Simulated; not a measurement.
# GeSe (model cell, started as NiAs type): a soft mode frozen in

Aim: this structure of GeSe (model cell, started as NiAs type) is to be tested for unstable modes, and one is followed downhill.

Method: DFT PBEsol, scalar-relativistic, plane waves, PAW; PAW set soft_1.

The structure was built from a prototype and need not be the compound's stable phase.

**1. Set-up**

The structure is hexagonal, space group P6_3/mmc (No. 194). Conventional cell: a = 3.833 Å, b = 3.833 Å, c = 6.893 Å, α = 90.00°, β = 90.00°, γ = 120.00°. Nearest to Ge lie 6 Se at 2.80 Å. Se has 6 Ge at 2.80 Å nearest. Farther neighbours and most contacts between anions are not listed.

**2. Phonons on a q mesh**

The cell comes from relaxations at this level that are not shown. Stability and thermal properties need the whole zone. Linear response on a 3×3×2 q mesh gives force constants as far as a supercell of that size would.

The input, input.yaml:

```yaml
crystal:
  lattice:
    - [3.8334264189, -2.801e-06, 0.0]
    - [-1.9167107837, 3.3198460628, 0.0]
    - [0.0, 0.0, 6.892626447]
  atoms:
    - { symbol: Ge, position: [0.0, 0.0, 0.0] }
    - { symbol: Ge, position: [0.0, 0.0, 0.5] }
    - { symbol: Se, position: [0.3333333333, 0.6666666667, 0.25] }
    - { symbol: Se, position: [0.6666666667, 0.3333333333, 0.75] }
kpoints:
  mp_grid: { grid: [12, 12, 8] }
hamiltonian:
  xc: pbesol
  pseudopotentials: { kind: paw, paw: { folder: soft_1 }, xc_functional: pbe }
scf:
  occupations: { method: methfessel_paxton, width: 0.2 }
output:
  eigenvalues: true
phonons:
  method: dfpt
  qmesh: [3, 3, 2]
  temperatures: { t_max: 1000, t_step: 50 }
  qpath:
    path:
      - [[0.0, 0.0, 0.0], [0.5, 0.0, 0.0], [0.33333333, 0.33333333, 0.0], [0.0, 0.0, 0.0], [0.0, 0.0, 0.5], [0.5, 0.0, 0.5], [0.33333333, 0.33333333, 0.5], [0.0, 0.0, 0.5]]
      - [[0.5, 0.0, 0.5], [0.5, 0.0, 0.0]]
      - [[0.33333333, 0.33333333, 0.5], [0.33333333, 0.33333333, 0.0]]
    npoints: 10
```

Run with:

```sh
dft run input.yaml --threads 4 --pin off --max-ram 10240MiB --backend cpu --events-out ev --progress --plain --runs-dir out
```

Numbers of over 12 decimals in the logs are rounded to 6 here.

Log:

```text
Warning: phonons: the dynamical matrix that this run interpolates holds no multipole term above the dipole-dipole one, and a site of this crystal is no centre of inversion, so its interpolated transverse optical and acoustic branches and sound speeds can stay off near Gamma, and the density of states and the thermodynamics with them. What a run solves at a wave vector of phonons.qpoints, Gamma apart, where the deck admits one, is free of this, and under fd what a larger phonons.supercell samples
Engine: dft, aarch64-unknown-linux-gnu
Pseudopotentials: kind: paw
Pseudopotential: Ge, paw, valence charge 14, recommended cutoff 420 eV (normal), soft_1/Ge.paw
Pseudopotential: Se, paw, valence charge 16, recommended cutoff 420 eV (normal), soft_1/Se.paw
Functional definition: PBEsol
  exchange = pbesol_x
  correlation = pbesol_c
Crystal: 4 atoms, lattice volume = 87.718 Å³
Basis set: ecut = 420 eV, 1703 PW (Γ), exchange–correlation on 54×54×96 points (8 copies of the dense FFT grid, shifted against one another)
Bands: 36, of which v1, the nominal top of the filled ones, is band 30 counted from 1 (29 counted from 0)
Symmetry: 24 space group operations
k-points: 95 of 1152
Non-local potential: Ge, projectors of the file, l = 0: 2, l = 1: 2, l = 2: 3, l = 3: 1
Non-local potential: Se, projectors of the file, l = 0: 2, l = 1: 2, l = 2: 3, l = 3: 1
PAW form: soft (Blöchl's): semilocal exchange-correlation on the pseudo side does not see the compensation charge
PAW frozen core: Ge, regenerated for the run's functional, and the local potential with it (the file was generated under x = pbe(κ = 0.804, μ = 0.219515), c = pbe(β = 0.066725))
PAW frozen core: Se, regenerated for the run's functional, and the local potential with it (the file was generated under x = pbe(κ = 0.804, μ = 0.219515), c = pbe(β = 0.066725))
PAW one-centre angular grid: Ge, 590 points (default); XC on 64 Gauss nodes
PAW one-centre angular grid: Se, 590 points (default); XC on 64 Gauss nodes
Initial density: superposition of atomic densities (chi_scale 0.1, normalization cell, long waves kept (reshape's long-wave potential 0.00 eV rms))
Initial wavefunctions: pseudopotential atomic-orbital guess
Functional: x = pbesol(κ = 0.804, μ = 0.123457), c = pbesol(β = 0.046)
SCF iter   1: F=—  HF=-19356.437572 eV  |F-HF|=—  |Δ(HF+E_count)|=         —  Δρ=2.97e-2  dr2=9.62e-1  ethr=3.10e-3  ⟨swp⟩=5.5  Hψ=11352  notcnv=0
preconditioner: auto → Kerker (q_TF=auto, 2.561 Å⁻¹)  [metal: Δε(μ)=0.065 eV  Ē_g=9.038 eV  σ=0.200 eV  W_gap=0.27  n_scr=22 (ndim 8)  ℏωp=17.7 eV  f_vac=0.000  D(μ)=0.91/eV (n_scr^D=2)]
SCF iter   2: F=—  HF=-19356.188519 eV  |F-HF|=—  |Δ(HF+E_count)|=   2.49e-1  S|Δr|=    0.00e0  Δρ=1.56e-2  dr2=2.34e-1  ethr=1.60e-3  ⟨swp⟩=3.0  Hψ=6469  notcnv=0  defer=95
SCF iter   3: F=—  HF=-19356.106425 eV  |F-HF|=—  |Δ(HF+E_count)|=   8.21e-2  S|Δr|=    0.00e0  Δρ=5.32e-3  dr2=2.68e-2  ethr=3.90e-4  ⟨swp⟩=3.0  Hψ=6639  notcnv=0  defer=95
SCF iter   4: F=—  HF=-19356.097761 eV  |F-HF|=—  |Δ(HF+E_count)|=   8.66e-3  S|Δr|=    0.00e0  Δρ=2.02e-3  dr2=5.02e-3  ethr=4.47e-5  ⟨swp⟩=2.0  Hψ=5292  notcnv=0  defer=95
SCF iter   5: F=—  HF=-19356.098079 eV  |F-HF|=—  |Δ(HF+E_count)|=   3.18e-4  S|Δr|=    0.00e0  Δρ=6.19e-4  dr2=5.75e-4  ethr=8.37e-6  ⟨swp⟩=2.5  Hψ=6016  notcnv=0  defer=95
SCF iter   6: F=—  HF=-19356.097953 eV  |F-HF|=—  |Δ(HF+E_count)|=   1.26e-4  S|Δr|=    0.00e0  Δρ=3.41e-4  dr2=1.41e-4  ethr=9.59e-7  ⟨swp⟩=2.0  Hψ=6178  notcnv=0  defer=95
SCF iter   7: F=—  HF=-19356.097989 eV  |F-HF|=—  |Δ(HF+E_count)|=   3.68e-5  S|Δr|=    0.00e0  Δρ=8.41e-5  dr2=9.17e-6  ethr=2.35e-7  ⟨swp⟩=2.0  Hψ=5227  notcnv=0  defer=95
SCF iter   8: F=—  HF=-19356.097991 eV  |F-HF|=—  |Δ(HF+E_count)|=   2.02e-6  S|Δr|=    0.00e0  Δρ=2.17e-5  dr2=4.71e-7  ethr=1.53e-8  ⟨swp⟩=2.6  Hψ=6128  notcnv=0  defer=95
SCF iter   9: F=—  HF=-19356.097993 eV  |F-HF|=—  |Δ(HF+E_count)|=   1.35e-6  S|Δr|=    0.00e0  Δρ=4.05e-6  dr2=2.09e-8  ethr=7.86e-10  ⟨swp⟩=2.0  Hψ=4229  notcnv=0  defer=95
SCF iter  10: F=—  HF=-19356.097993 eV  |F-HF|=—  |Δ(HF+E_count)|=   7.09e-9  S|Δr|=    0.00e0  Δρ=1.13e-6  dr2=1.73e-9  ethr=3.48e-11  ⟨swp⟩=2.0  Hψ=5264  notcnv=0  defer=95
SCF iter  11: F=—  HF=-19356.097993 eV  |F-HF|=—  |Δ(HF+E_count)|=  4.04e-10  S|Δr|=    0.00e0  Δρ=4.17e-7  dr2=2.35e-10  ethr=2.88e-12  ⟨swp⟩=2.0  Hψ=5232  notcnv=0  defer=95
SCF iter  12: F=—  HF=-19356.097993 eV  |F-HF|=—  |Δ(HF+E_count)|=  1.27e-10  S|Δr|=    0.00e0  Δρ=1.18e-7  dr2=1.86e-11  ethr=1.00e-12  ⟨swp⟩=2.0  Hψ=6078  notcnv=0  defer=95
SCF iter  13: F=-19356.097993 eV  HF=-19356.097993 eV  |F-HF|=3.64e-12  |Δ(HF+E_count)|=  1.09e-11  S|Δr|=    0.00e0  Δρ=2.89e-8  dr2=1.05e-12  ethr=1.00e-12  ⟨swp⟩=8.9  Hψ=15437  notcnv=0
SCF 1 converged in 13 iterations: F = -19356.097993 eV  dr2 = 1.05e-12
  greatest PAW one-centre occupation: 1.000 electrons in one spin orbital (limit 2), on the Se atom at site 3 (counted from 0), in its partial waves of l = 2
Initial density: read from a saved state, or passed on in memory by an earlier SCF of this step, an earlier step, the calling program or the single point that the run made first
iter 1 solved again at ethr=4.48e-8 eV; its pass at ethr=3.10e-3 eV (dr2=2.69e-5 eV) is discarded
SCF iter   1: F=—  HF=-19356.097992 eV  |F-HF|=—  |Δ(HF+E_count)|=         —  Δρ=1.71e-7  dr2=2.09e-11  ethr=4.48e-8  ⟨swp⟩=2.9  Hψ=21197  notcnv=0
eigensolver tolerance schedule: the retry pair's looser diagonalisation over-reported the residual by 1287386.01 of it (diagonalisation noise at an unbounded share of the residual, at the tolerance the schedule requests for it); recorded, not acted on — ethr = c·dr2/N_el stays at c = 1.0e-1
preconditioner: auto → LDOS  [metal: Δε(μ)=0.048 eV  Ē_g=18.595 eV  σ=0.200 eV  W_gap=0.20  n_scr=22 (ndim 8)  ℏωp=25.1 eV  f_vac=0.013  D(μ)=0.82/eV (n_scr^D=2)  β→1.0]
SCF iter   2: F=—  HF=-19356.097993 eV  |F-HF|=—  |Δ(HF+E_count)|=   3.42e-7  S|Δr|=    0.00e0  Δρ=2.42e-7  dr2=6.18e-11  ethr=1.00e-12  ⟨swp⟩=2.9  Hψ=7063  notcnv=0
SCF iter   3: F=-19356.097993 eV  HF=-19356.097993 eV  |F-HF|=3.64e-12  |Δ(HF+E_count)|=  5.46e-11  S|Δr|=    0.00e0  Δρ=1.03e-7  dr2=6.81e-12  ethr=1.00e-12  ⟨swp⟩=2.5  Hψ=10791  notcnv=0
SCF 2 converged in 3 iterations: F = -19356.097993 eV  dr2 = 6.81e-12
phonons: the bands overlap, so this run is a metal and interpolates without the dipole-dipole term. If the crystal is really an insulator or semiconductor, its LO-TO splitting is missing
NSCF: frozen V_eff on 95 k-points
NSCF: frozen V_eff on 580 k-points
DFPT response loops at q = (0, 0, 0) (fractional): preconditioner auto → Kerker (q_TF=auto, 2.561 Å⁻¹) (partly filled bands, converged f_vac=0.013); β = 1.00, the filter's whole step (`scf.mixing.beta` (0.50) is not read by the response loops under this deck's `scf.mixing.preconditioner`; to damp them name `kerker` or `kerker_dos`, under which they read `scf.mixing.beta`, and type it under 1.00, their step now; both keys bind the ground state too); Broyden in place of MSR1
NSCF: frozen V_eff on 1160 k-points
DFPT response loops at q = (0, 0, -0.5) (fractional): mixed as the last ones told, above
NSCF: frozen V_eff on 2304 k-points
DFPT response loops at q = (0, 0.333333, 0) (fractional): mixed as the last ones told, above
NSCF: frozen V_eff on 2304 k-points
DFPT response loops at q = (0, 0.333333, -0.5) (fractional): mixed as the last ones told, above
NSCF: frozen V_eff on 2304 k-points
DFPT response loops at q = (0.333333, 0.333333, 0) (fractional): mixed as the last ones told, above
NSCF: frozen V_eff on 2304 k-points
DFPT response loops at q = (0.333333, 0.333333, -0.5) (fractional): mixed as the last ones told, above
SCF converged after 13 iterations
Stability not checked: this state was not tested for a lower state beside it, because cold or Methfessel-Paxton smearing, or corrected tetrahedra, fill the levels in a way that the test cannot read (fill_not_monotonic; see scf.lower_state_search)
Free energy (F): -19356.097993 eV
Harris-Foulkes:  -19356.097993 eV  (|F-HF|=3.64e-12)
Internal energy: -19356.097249 eV  (E = F + TS)
E sigma→0 (E₀):  -19356.097807 eV
Entropy (-TS):   -0.000744 eV (-0.186 meV/atom)
Fermi energy:    9.555681 eV
--- Per-component energies (eV) ---
  E_band       = -1023.147185
  E_kinetic    = 403.473314
  E_local      = -9092.582959  (includes V_loc(G=0)·N_el)
  E_nonlocal   = -278.398696
  E_hartree    = 4595.778110
  E_xc         = -312.710090
  E_vxc        = -312.058882  (∫ρ·V_xc dr)
  E_paw        = -8102.412984  (= ΣΔE_a)
  E_vpaw       = -935.135379  (= ΣTr[D̂ρ^β])
  E_aug_tail   = -0.000753  (compensation charges beyond the density's cutoff)
  E_ewald      = -6573.095970
  E_core_change = 3.852779  (= ΣΔE_core)
  E_smearing   = -0.000744  (= −TS)
  E_closure    = 0.000000  (closes the sum)
  Σ components = -19356.097993   (vs F -19356.097993, Δ=0.00e0)
--- Band table (eV; the first three rows and the last of 95) ---
  k-point 0: bands = [... 26 lower, 7.3665, 7.7677, 7.7677, 9.5282, 10.6623, 11.7163, 11.7163, 12.1551, ... 2 higher]
  k-point 1: bands = [... 26 lower, 7.3829, 7.7544, 7.7544, 9.3424, 10.8587, 11.7034, 11.7034, 12.1078, ... 2 higher]
  k-point 2: bands = [... 26 lower, 7.4295, 7.7154, 7.7154, 8.9592, 11.2731, 11.6822, 11.6822, 11.9903, ... 2 higher]
  k-point 94: bands = [... 26 lower, 6.8287, 6.8287, 6.8703, 6.8703, 9.2115, 9.2115, 13.4614, 13.4614, ... 2 higher]
--- Phonons (Γ-DFPT): 4 representative perturbations + reference (Σ response iterations 12) ---
  ASR residual: 9.817e-6 → 0.000e0 eV/Å²; symmetrization residual: 7.116e-6 eV/Å²
  ASR residual per site (eV/Å²): 9.82e-6 9.82e-6 9.61e-6 9.61e-6
  Γ frequencies (cm⁻¹): -90.35 0.00 0.00 0.00 63.24 63.24 92.88 92.88 119.35 119.35 146.05 196.50
--- Phonons (arbitrary-q DFPT): 6 irreducible q on the 3×3×2 mesh ---
  q = [0.0000, 0.0000, 0.0000] (star 1, of the zone-centre solve; hermiticity 2.49e-6, symmetrization 5.04e-7): -90.35 -0.00 -0.00 0.00 63.24 63.24 92.88 92.88 119.35 119.35 146.05 196.50
  q = [0.0000, 0.0000, -0.5000] (star 1, 4 solved perturbations in 1176 linear systems a pass and spin channel, the states on 580 of 1152 k-point pairs; hermiticity 8.21e-7, symmetrization 5.15e-7): 56.94 56.94 56.94 56.94 99.67 99.67 107.16 107.16 107.16 107.16 185.11 185.11
  q = [0.0000, 0.3333, 0.0000] (star 6, 6 solved perturbations in 4758 linear systems a pass and spin channel, the states on 1152 of 1152 k-point pairs; hermiticity 6.77e-6, symmetrization 8.05e-6): -46.41 45.63 58.01 72.97 83.98 85.16 96.91 108.52 122.98 126.97 132.96 173.10
  q = [0.0000, 0.3333, -0.5000] (star 6, 6 solved perturbations in 4758 linear systems a pass and spin channel, the states on 1152 of 1152 k-point pairs; hermiticity 4.71e-6, symmetrization 3.54e-6): 65.47 65.47 68.17 68.17 79.86 79.86 109.35 109.35 129.89 129.89 147.10 147.10
  q = [0.3333, 0.3333, 0.0000] (star 2, 4 solved perturbations in 2239 linear systems a pass and spin channel, the states on 1152 of 1152 k-point pairs; hermiticity 5.06e-6, symmetrization 2.70e-6): 40.47 61.96 83.21 83.21 94.39 101.00 101.00 106.94 106.94 126.17 132.47 132.47
  q = [0.3333, 0.3333, -0.5000] (star 2, 4 solved perturbations in 2239 linear systems a pass and spin channel, the states on 1152 of 1152 k-point pairs; hermiticity 5.95e-6, symmetrization 3.62e-6): -6.54 -6.54 69.70 69.70 75.99 75.99 112.50 112.50 131.90 131.90 132.97 132.97
  sum rule: each row above includes the acoustic sum rule's correction from the zone centre's row sums; it moved no ω² by more than (0.19 cm⁻¹)²
  mesh force constants: q→R imaginary residual 0.00e0; ASR residual 9.817e-6 → 0.000e0 eV/Å²; symmetrization residual 2.220e-15 eV/Å²
  interpolated dispersion: 93 rows × 12 modes
  density of states and harmonic sums: on the 21×21×10 q-mesh, interpolated from the force constants of a 3×3×2 supercell (no non-analytic term)
  largest difference from the sums on the solved wave vectors: F 1.56e-1 eV, S 2.02e-4 and C_V 4.67e-5 eV/K
  zero-point energy: 0.070762 eV/cell   skipped modes (ω ≤ 0): 84, of them read as no rigid motion or as one in doubt: 81 (2.438e-1 modes/cell left out, lowest -90.35 cm⁻¹)   left out of the sums: 2.04e-2 of the cell's modes: C_V's classical limit lies that fraction below 3 k_B per atom; for a crystal, a wire or a layer, F and S can be off by more, and a phonons.interpolated_qmesh denser along its periods is the remedy for the sampling
```

It took 30 min on 4 threads of Arm Neoverse V1, shared host; peak memory 6.8 GiB.

In the SCF lines HF is the Harris–Foulkes energy and dr2 the Hartree energy of the density residual, in eV; the loop may stop once dr2 is under the threshold and the program's other checks hold. Hψ counts applications of the Hamiltonian.

Numbers from this step:

```yaml
volume_per_atom: 21.93 Å³
gap_on_the_k_mesh: 0 eV
sum_rule_residual_before_enforcement: 9.82e-6 eV/Å²
lowest_frequency_on_the_path: -90.35 cm⁻¹
point_group: 6/mmm
highest_frequency_on_the_path_or_at_a_solved_wavevector: 208 cm⁻¹
highest_optical_mode_at_the_zone_centre_no_lo_to_term: 196.5 cm⁻¹
lowest_optical_zone_centre_mode: -90.35 cm⁻¹
lowest_mode_on_the_q_mesh_acoustic_modes_at_gamma_apart: -90.35 cm⁻¹
```

Frequencies (cm⁻¹) solved at each irreducible wavevector; negative means imaginary. Frequencies by wavevector, by row:

```csv
q in reciprocal lattice units,star,mode 1,mode 2,mode 3,mode 4,mode 10,mode 11,mode 12
0 0 0,1,-90.3,0,0,0,119.3,146.1,196.5
0 0 -0.5,1,56.9,56.9,56.9,56.9,107.2,185.1,185.1
0 0.3333 0,6,-46.4,45.6,58,73,127,133,173.1
0 0.3333 -0.5,6,65.5,65.5,68.2,68.2,129.9,147.1,147.1
0.3333 0.3333 0,2,40.5,62,83.2,83.2,126.2,132.5,132.5
0.3333 0.3333 -0.5,2,-6.5,-6.5,69.7,69.7,131.9,133,133
```

Interpolated from a 3×3×2 q mesh. Phonon branches along the path, in cm⁻¹:

```csv
point,branch 1,branch 2,branch 3,branch 4,branch 9,branch 10,branch 11,branch 12
Γ,-90,0,0,0,119,119,146,196
halfway,-45,41,55,78,119,121,141,170
M,-64,44,46,62,125,144,149,174
halfway,-16,55,68,78,126,130,142,158
K,40,62,83,83,107,126,132,132
halfway,-26,45,67,78,105,118,153,155
Γ,-90,0,0,0,119,119,146,196
halfway,35,35,55,63,116,116,126,208
A,57,57,57,57,107,107,185,185
halfway,57,57,64,64,129,129,151,151
L,58,58,65,65,122,122,144,144
halfway,55,55,64,64,122,122,140,140
H,-6,-6,70,70,132,132,133,133
halfway,45,45,74,74,130,130,145,145
A,57,57,57,57,107,107,185,185
jump to L,58,58,65,65,122,122,144,144
halfway,33,51,52,80,122,124,142,171
M,-64,44,46,62,125,144,149,174
jump to H,-6,-6,70,70,132,132,133,133
halfway,54,64,64,76,117,125,139,139
K,40,62,83,83,107,126,132,132
```

Symmetry leaves 6 wavevectors to solve. The lowest mode among them, the acoustic zeros apart, lies at Γ and is imaginary, 90.3i cm⁻¹, so the energy falls along it.

**3. The mode frozen in, largest atomic shift 0 Å**

The mode followed lies at q = (0, 0.333, 0) with frequency 46.4i cm⁻¹, one of the unstable modes though not the softest. At small amplitude the distorted cell has space group no. 12 by a symmetry search on the positions. The undistorted cell that holds it gives the zero of energy on the same k mesh.

System of this step: GeSe (model cell, started as NiAs type). The structure is hexagonal, space group P6_3/mmc (No. 194). Conventional cell: a = 3.833 Å, b = 3.833 Å, c = 6.893 Å, α = 90.00°, β = 90.00°, γ = 120.00°. Nearest to Ge lie 6 Se at 2.80 Å. Se has 6 Ge at 2.80 Å nearest. Farther neighbours and most contacts between anions are not listed.

The input, input.yaml:

```yaml
crystal:
  lattice:
    - [-3.8334264189, 2.801e-06, 0.0]
    - [0.0, 0.0, -6.892626447]
    - [-1.9167204867, -9.9595325863, 0.0]
  atoms:
    - { symbol: Ge, position: [0.6666666667, 0.0, 0.6666666667] }
    - { symbol: Ge, position: [0.3333333333, 0.0, 0.3333333333] }
    - { symbol: Ge, position: [0.0, 0.0, 1.0] }
    - { symbol: Ge, position: [0.3333333333, 0.5, 0.3333333333] }
    - { symbol: Ge, position: [0.0, 0.5, 0.0] }
    - { symbol: Ge, position: [0.6666666667, 0.5, 0.6666666667] }
    - { symbol: Se, position: [0.7777777778, 0.75, 0.4444444444] }
    - { symbol: Se, position: [0.4444444444, 0.75, 0.1111111111] }
    - { symbol: Se, position: [0.1111111111, 0.75, 0.7777777778] }
    - { symbol: Se, position: [0.2222222222, 0.25, 0.5555555556] }
    - { symbol: Se, position: [0.8888888889, 0.25, 0.2222222222] }
    - { symbol: Se, position: [0.5555555556, 0.25, 0.8888888889] }
kpoints:
  mp_grid: { grid: [10, 6, 10] }
hamiltonian:
  xc: pbesol
  pseudopotentials: { kind: paw, paw: { folder: soft_1 }, xc_functional: pbe }
scf:
  occupations: { method: methfessel_paxton, width: 0.2 }
output:
  forces: true
  stress: true
  eigenvalues: true
```

Log:

```text
[...]
Crystal: 12 atoms, lattice volume = 263.155 Å³
Basis set: ecut = 420 eV, 5133 PW (Γ), exchange–correlation on 54×96×144 points (8 copies of the dense FFT grid, shifted against one another)
Bands: 108, of which v1, the nominal top of the filled ones, is band 90 counted from 1 (89 counted from 0)
Symmetry: 24 space group operations
[...]
k-points: 124 of 600
[...]
k-point 0: bands = [... 86 lower, 7.7689, 8.3648, 8.3648, 9.5305, 9.6947, 9.6947, 10.4852, 10.4852, ... 14 higher]
  k-point 1: bands = [... 86 lower, 7.7938, 8.3041, 8.4074, 9.5607, 9.6667, 9.8575, 10.3838, 10.4443, ... 14 higher]
  k-point 2: bands = [... 86 lower, 7.8386, 8.2249, 8.4342, 9.4577, 9.9778, 9.9982, 10.0438, 10.3033, ... 14 higher]
  k-point 123: bands = [... 86 lower, 6.8298, 6.8298, 7.7446, 7.7446, 9.8690, 9.8690, 11.1342, 11.1342, ... 14 higher]
[key lines of the parts left out:]
SCF converged after 9 iterations
Free energy (F): -58068.297918 eV
Fermi energy:    9.539487 eV
P = ⅓ Tr σ = 0.0610 GPa (0.610 kbar)
```

Elapsed: 56 s, on 4 threads; peak memory 2.4 GiB.

This step gave:

| Property | Result |
| --- | --- |
| pressure | 0.06099 GPa |
| energy from the undistorted cell | 0 meV/atom |

The run ends at a pressure of 0.06 GPa, with forces up to 0.0037 eV/Å.

(Continued in part 2 of 2.)

[Logs are printed without paths, hosts, clocks, repeated set-up lines and the standing remarks that a program may print on its own settings, such as how far it seeks lower states.]

[Hosts, paths, dates, database ids (printed as entryN), source tags and the programs' standing remarks are cut or masked in the printed files.]
